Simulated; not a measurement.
Records of electronic-structure calculations.

**Phonons of Pt-Ti stack of (100) layers**

The cell holds 2 atoms: 1 Pt and 1 Ti. Its edges and angles: a = 2.748 Å, b = 2.748 Å, c = 27.933 Å, α = 90.0°, β = 90.0°, γ = 90.0°. Vacuum lies along c.

| Quantity | Value |
| --- | --- |
| method | DFT PBEsol, scalar-relativistic, plane waves, PAW; PAW set soft_1 |
| program | unnamed code |
| settings of one run | cutoff 420 eV, 9×9×1 k-mesh, Methfessel-Paxton occupations, smearing width 0.2 eV, 3×3×1 q-mesh, PAW set soft 1 |
| cost | 7 runs, 4.2 min in all on 4 threads of Arm Neoverse V2, shared host (the runs of this entry) |
| notes | Values taken over the cell’s volume include its vacuum. The program’s warnings: vibrations at or below zero. No spin–orbit coupling, which matters for Pt. The structure is a hand-built model. The structure was built by hand as an ordered model, and its stability against other phases was not tested. |
| phonon run of the rows without a label of their own | PBEsol, q 3×3×1, k 9×9×1 |
| softest mode on the q mesh | -77.5 cm⁻¹ at q = (-0.333, 0.333, 0) |
| highest frequency, solved or plainly interpolated | 255 cm⁻¹ |

The lattice is dynamically unstable at this level: a mode at q = (-0.333, 0.333, 0) is imaginary, 77.5i cm⁻¹, so no harmonic coupling constant or resistivity is defined for this structure. These meshes are coarse, and single modes of a metal can move by tens of cm⁻¹ with the k mesh. The two phonon runs disagree on stability; they sample different wavevectors on different k meshes.

[Hosts, paths, dates, database ids (printed as entryN), source tags and the programs' standing remarks are cut or masked in the printed files.]
